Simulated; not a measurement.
The compound is FeO2 (1T sheet).

The cell holds 3 atoms: 1 Fe and 2 O. Cell: a = 2.816 Å, b = 2.816 Å, c = 28.557 Å, α = 90.0°, β = 90.0°, γ = 120.0°. Vacuum lies along c.

```xyz
3
Lattice="0.0000 1.9911 1.9911 1.9911 -1.9911 0.0000 16.4876 16.4876 -16.4876" Properties=species:S:1:pos:R:3
Fe    5.3055    5.3055   -5.3055
O     7.1694    5.1783   -5.1783
O     5.4327    5.4327   -3.4416
```

The structure was relaxed with PBE. The structure was generated from a model, not taken from a measurement. The runs that relaxed it are not among those shown. The program's search for lower electronic states was switched off, so nothing shows that the state found is the lowest. PAW set soft_2, made with PBE.

A constrained-RPA run (non-magnetic PBE; Fe d, bands v2 to c3, 6×6×1 mesh, medium accuracy) builds 5 functions on bands 4.4 eV wide, with 4.0 electrons in the window. The bare on-site interaction is 17.8 eV and the bare J 0.56 eV.

Q: Estimate U, U′ and J.

On the Fe d shell, U = 4.57 eV (26 % of the bare value), U′ = 3.69 eV, J = 0.42 eV.

The parent state is non-magnetic and the interaction static (zero frequency); U depends on the window and the orbitals, so it belongs to this model alone.

Run time: 98 s on 4 threads of Arm Neoverse V1, shared host (SCF and constrained RPA, PBE, FeO2, 3 atoms, k-mesh 12×12×1, cutoff 420 eV, screening k-mesh 6×6×1).

[Paths, hosts, dates, memory and timing lines, banners, echoed tables and standing remarks are left out of the program output.]

[Logs are printed without paths, hosts, clocks, repeated set-up lines and the standing remarks that a program may print on its own settings, such as how far it seeks lower states.]

[Runs of the session that timed out or met a known fault of the program may be left out.]

[Hosts, paths, dates, database ids (printed as entryN), source tags and the programs' standing remarks are cut or masked in the printed files.]
